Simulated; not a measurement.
Records of electronic-structure calculations.

## I(V) of Al(100) / 4.5 Å vacuum / Pt(100)

The cell holds 25 atoms: 12 Al and 13 Pt. Cell: a = 2.862 Å, b = 2.862 Å, c = 62.851 Å, α = 90.0°, β = 90.0°, γ = 90.0°. It derives from Al and Pt. Regions: left lead, 12 atoms (12 Al); right lead, 13 atoms (13 Pt). Vacuum lies along c.

| Property | Result |
| --- | --- |
| method | plane-wave DFT, PBE, PAW files; density and current solved under bias between two reservoirs (Landauer), atoms on ideal sites (and 1 further level or step) |
| program | unnamed code |
| settings of one run | cutoff 420 eV, 7×7×1 k-mesh, Fermi-Dirac occupations, smearing width 0.1 eV, left face Al(100), right face Pt(100), gap 4.5 A, plane to plane |
| cost | 1 run, 10 min in all on 4 threads of Arm Neoverse V2, shared host (the runs of this entry) |
| notes | The program’s warnings: xc potential rough in thin density. Spin-orbit coupling is left out, which matters for Pt. |
| conductance at 0 V | 7.2e13 S/m² |
| current density at -0.6 V | -6.63e13 A/m² |
| current density at -0.3 V | -2.92e13 A/m² |
| current density at 0.3 V | 2.17e13 A/m² |
| current density at 0.6 V | 4.44e13 A/m² |
| voltage drop at 0.6 V | 0.576 V |

The junction passes 4.4e13 A/m² at 0.6 V and has a conductance of 7.2e13 S/m² at 0 V. With 0.076 G0 per surface cell the junction lies between tunnelling and contact.

[Hosts, paths, dates, database ids (printed as entryN), source tags and the programs' standing remarks are cut or masked in the printed files.]
